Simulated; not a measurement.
# Simulated STM of Pd(211), part 3 of 3

Wanted: filled- and empty-state images of Pd(211).

Plane-wave DFT, LDA, built-in PAW (the session's first sound run).

So far, work function, upper face (eV): step 2 (relaxation) 5.38.

## Step 3: Band densities for the images (continued)

Level of this step: plane-wave DFT, LDA, built-in PAW; Tersoff-Hamann images.

Band density in the cb plane at fractional x = 0.000, with atoms of Pd within 0.2 Å of it.

Values in Å⁻³, 10 rows by 16 columns, each cell a mean:
```
0.0 0.0 0.1 0.0 0.5 1.2 0.1 0.0 0.0 0.7 0.7 0.0 0.0 0.0 0.0 0.0
0.0 0.0 0.0 0.1 0.1 0.1 0.0 0.1 0.2 0.1 0.1 0.0 0.0 0.0 0.0 0.0
0.0 0.0 0.2 1.5 0.4 0.0 0.0 0.6 1.3 0.1 0.1 0.0 0.0 0.0 0.0 0.0
0.0 0.0 0.3 2.1 0.6 0.0 0.0 0.6 1.5 0.1 0.0 0.0 0.0 0.0 0.0 0.0
0.0 0.0 0.1 0.5 0.1 0.0 0.0 0.1 0.2 0.0 0.1 0.1 0.0 0.0 0.0 0.0
0.0 0.0 0.0 0.1 0.0 0.1 0.7 0.3 0.0 0.0 0.8 1.4 0.1 0.0 0.0 0.0
0.0 0.0 0.0 0.0 0.1 0.1 1.6 0.7 0.0 0.0 1.0 2.1 0.2 0.0 0.0 0.0
0.0 0.0 0.0 0.0 0.0 0.1 0.6 0.3 0.0 0.0 0.2 0.4 0.1 0.0 0.0 0.0
0.0 0.0 0.0 0.0 0.2 0.3 0.1 0.0 0.0 0.4 0.3 0.1 0.0 0.0 0.0 0.0
0.0 0.0 0.1 0.0 0.8 1.4 0.1 0.0 0.1 1.6 1.2 0.1 0.0 0.0 0.0 0.0
```
Columns run along c (16.0 Å, from fractional 0.23 to 0.85 of the cell), rows up along b (6.7 Å). Atoms in or near the plane, at fractional coordinates: Pd at (0.36, 0.67), Pd at (0.42, 0.00), Pd at (0.48, 0.34), Pd at (0.54, 0.68), Pd at (0.61, 0.02), Pd at (0.66, 0.37).

By hand: a state at energy E under a flat barrier decays with κ = 0.512 √(barrier in eV) Å⁻¹. For the window at +0.3 V the mean barrier is 5.40 − (+0.15) = 5.25 eV, so κ = 1.17 Å⁻¹ for states at the zone centre; the fit gives 1.24 Å⁻¹. It is larger, as for states with momentum along the surface, which decay faster.

Over the biases and setpoints the corrugation runs from 0.62 to 1.2 Å.

## Step 4: The same run with other settings

A run with a changed input: it repeats the earlier run that gave the images with kpoints.mp_grid.grid from [22, 10, 1] to [6, 3, 1]; its output block differs too.

The input, input.yaml:

```yaml
crystal:
  lattice:
    - [2.75064538, 0.0, 0.0]
    - [0.0, 6.73767764, 0.0]
    - [0.0, 0.0, 25.7344721745]
  atoms:
    - { symbol: Pd, position: [0.5, 0.0, 0.3302962634] }
    - { symbol: Pd, position: [0.0, 0.66666667, 0.3611514882] }
    - { symbol: Pd, position: [0.5, 0.33333333, 0.3920067131] }
    - { symbol: Pd, position: [0.0, 0.0, 0.4228619379] }
    - { symbol: Pd, position: [0.5, 0.6674275659, 0.4517035162] }
    - { symbol: Pd, position: [0.0, 0.3363960262, 0.4817270709] }
    - { symbol: Pd, position: [0.5, 0.00588431, 0.5129924274] }
    - { symbol: Pd, position: [0.0, 0.678476893, 0.5414244023] }
    - { symbol: Pd, position: [0.5, 0.3440879599, 0.5698117118] }
    - { symbol: Pd, position: [0.0, 0.017961474, 0.6058050195] }
    - { symbol: Pd, position: [0.5, 0.6912378722, 0.6309589195] }
    - { symbol: Pd, position: [0.0, 0.3662075118, 0.6566069646] }
kpoints:
  mp_grid: { grid: [6, 3, 1] }
hamiltonian:
  xc: lda
scf:
  occupations: { method: fermi_dirac, width: 0.05 }
  convergence: { dr2_threshold: 1.0e-09 }
  n_extra_bands: 25
efield:
  axis: 3
  dipole_correction: true
  ramp_position: 0.97
  ramp_width: 0.06
output:
  band_densities: [{ e_range: [-1.0, 0] }, { e_range: [0, 1.0] }]
  write_potential: true
  write_density: true
  volumetric_format: npy
```

On the command line:

```
$ dft run input.yaml --threads 4 --pin off --max-ram 6144MiB --backend cpu --events-out ev --progress --plain --runs-dir out
```

Numbers of over 12 decimals in the logs are rounded to 6 here.

What it wrote:

```text
[...]
Crystal: 12 atoms, lattice volume = 476.936 Å³
Basis set: ecut = 420 eV, 9365 PW (Γ)
Bands: 133, of which v1, the nominal top of the filled ones, is band 108 counted from 1 (107 counted from 0)
Symmetry: 2 space group operations
[...]
k-points: 8 of 18 (time reversal used)
[...]
SCF iter   1: F=—  HF=-82130.160785 eV  |F-HF|=—  |Δ(HF+E_count)|=         —  Δρ=1.42e-2  dr2=4.29e0  ethr=1.77e-3  p=-0.005 e·Å  D=-1.78e-3 V/Å  ΔV_dip=0.05 eV  dr2_dipole=2.82e-2  V_vac-E_F(+/−)=4.95/4.91 eV  ⟨swp⟩=8.2  Hψ=4907  notcnv=0  defer=52
[...]
SCF iter  16: F=-82129.963513 eV  HF=-82129.963513 eV  |F-HF|=2.76e-10  |Δ(HF+E_count)|=   2.58e-9  Δρ=1.73e-7  dr2=3.16e-10  ethr=1.00e-12  p=-0.006 e·Å  D=-2.44e-3 V/Å  ΔV_dip=0.06 eV  dr2_dipole=2.65e-12  V_vac-E_F(+/−)=5.38/5.31 eV  ⟨swp⟩=17.9  Hψ=4801  notcnv=0
SCF 1 converged in 16 iterations: F = -82129.963513 eV  dr2 = 3.16e-10
[...]
SCF converged after 16 iterations
Free energy (F): -82129.963513 eV
[...]
Internal energy: -82129.728967 eV  (E = F + TS)
E sigma→0 (E₀):  -82129.846240 eV
Entropy (-TS):   -0.234546 eV (-19.546 meV/atom)
Fermi energy:    3.864663 eV
Dipole field:    D = -0.002439 V/Å  (p = -0.006428 e·Å, saw-weighted, corrected)
Work function:   Φ+ = 5.3752 eV   Φ− = 5.3124 eV
[...]
--- Band table (eV; the first three rows and the last of 8) ---
  k-point 0: bands = [... 104 lower, 3.4759, 3.5818, 3.7700, 3.8435, 3.8592, 3.9288, 3.9748, 4.0434, ... 21 higher]
  k-point 1: bands = [... 104 lower, 3.4004, 3.4621, 3.5149, 3.6046, 3.8501, 3.8750, 3.9327, 3.9903, ... 21 higher]
  k-point 2: bands = [... 104 lower, 3.4317, 3.4965, 3.6023, 3.6465, 3.6605, 3.8678, 3.9090, 4.7274, ... 21 higher]
  k-point 7: bands = [... 104 lower, 3.9527, 3.9766, 4.1023, 4.1239, 5.8235, 5.8240, 6.4121, 6.4282, ... 21 higher]
--- Band densities, each state counted as filled ---
  window                                       electrons  max residual (eV)  cut levels
  e_range: [-1, 0]                             27.333333             3.2e-6           0
  e_range: [0, 1]                               8.333333             7.1e-5           0
```

Elapsed: 17 s, on 4 threads of Intel Xeon Platinum 8488C (Sapphire Rapids), shared host; peak memory 1.6 GiB; 64 s of CPU time.

```csv
quantity,this run,earlier run,difference
"work function, upper face (eV)",5.375,5.397,-0.021
"work function, lower face (eV)",5.312,5.333,-0.020
dipole along the normal (e·Å),-0.006428,-0.006537,1.1e-4
decay constant at -1 V (Å⁻¹),1.356,1.331,0.025
"corrugation at -1 V, setpoint from 2.5 Å (Å)",1.097,1.095,0.0017
decay constant at +1 V (Å⁻¹),1.184,1.179,0.0053
"corrugation at +1 V, setpoint from 2.5 Å (Å)",1.048,0.9873,0.061
```

What moves beyond 0.01 in its unit (for the dipole 0.5 % and 5e-5 e·Å, for corrugations under 0.1 Å a tenth of their size): corrugation at +1 V, setpoint from 2.5 Å (+0.0608 Å), decay constant at -1 V (+0.025 Å⁻¹), dipole along the normal (+0.000109 e·Å), work function, upper face (-0.0214 eV) and work function, lower face (-0.0204 eV).

The change shows in the results, which are not taken further.

## Step 5: What came out

```json
{"work function": "5.40 eV", "filled states, sample bias -0.3 V, setpoint the mean density at 2.5 Å": "corrugation 1.2 Å, highest over Pd", "filled states, sample bias -0.3 V, setpoint the mean density at 4 Å": "corrugation 0.76 Å, highest over Pd", "filled states, sample bias -1 V, setpoint the mean density at 2.5 Å": "corrugation 1.1 Å, highest over Pd", "filled states, sample bias -1 V, setpoint the mean density at 4 Å": "corrugation 0.72 Å, highest over Pd", "filled states, sample bias -2 V, setpoint the mean density at 2.5 Å": "corrugation 0.92 Å, highest over Pd", "filled states, sample bias -2 V, setpoint the mean density at 4 Å": "corrugation 0.63 Å, highest over Pd", "empty states, sample bias +0.3 V, setpoint the mean density at 2.5 Å": "corrugation 1.2 Å, highest over Pd", "empty states, sample bias +0.3 V, setpoint the mean density at 4 Å": "corrugation 0.76 Å, highest over Pd", "empty states, sample bias +1 V, setpoint the mean density at 2.5 Å": "corrugation 0.99 Å, highest over Pd", "empty states, sample bias +1 V, setpoint the mean density at 4 Å": "corrugation 0.62 Å, highest over Pd", "empty states, sample bias +2 V, setpoint the mean density at 2.5 Å": "corrugation 1.0 Å, highest over Pd", "empty states, sample bias +2 V, setpoint the mean density at 4 Å": "corrugation 0.69 Å, highest over Pd"}
```

What this shows: The bright spots lie over Pd in the filled states and over Pd in the empty states, with corrugations from 0.62 to 1.2 Å. Between 3 and 5 Å the density falls as exp(−2κz) with κ from 1.09 to 1.35 Å⁻¹, so the current drops by a factor of 8.9 to 15 per ångström. On this stepped face the corrugation is mostly the profile of the step. The Tersoff-Hamann model takes an s-wave tip and leaves out forces between tip and sample. Images nearer than 3 Å are at the edge of what it can describe. The in-plane cell was held at the value typed in, not relaxed. Spin-orbit coupling is left out, which matters for the bands of elements this heavy.

[Logs are printed without paths, hosts, clocks, repeated set-up lines and the standing remarks that a program may print on its own settings, such as how far it seeks lower states.]

[Hosts, paths, dates, database ids (printed as entryN), source tags and the programs' standing remarks are cut or masked in the printed files.]
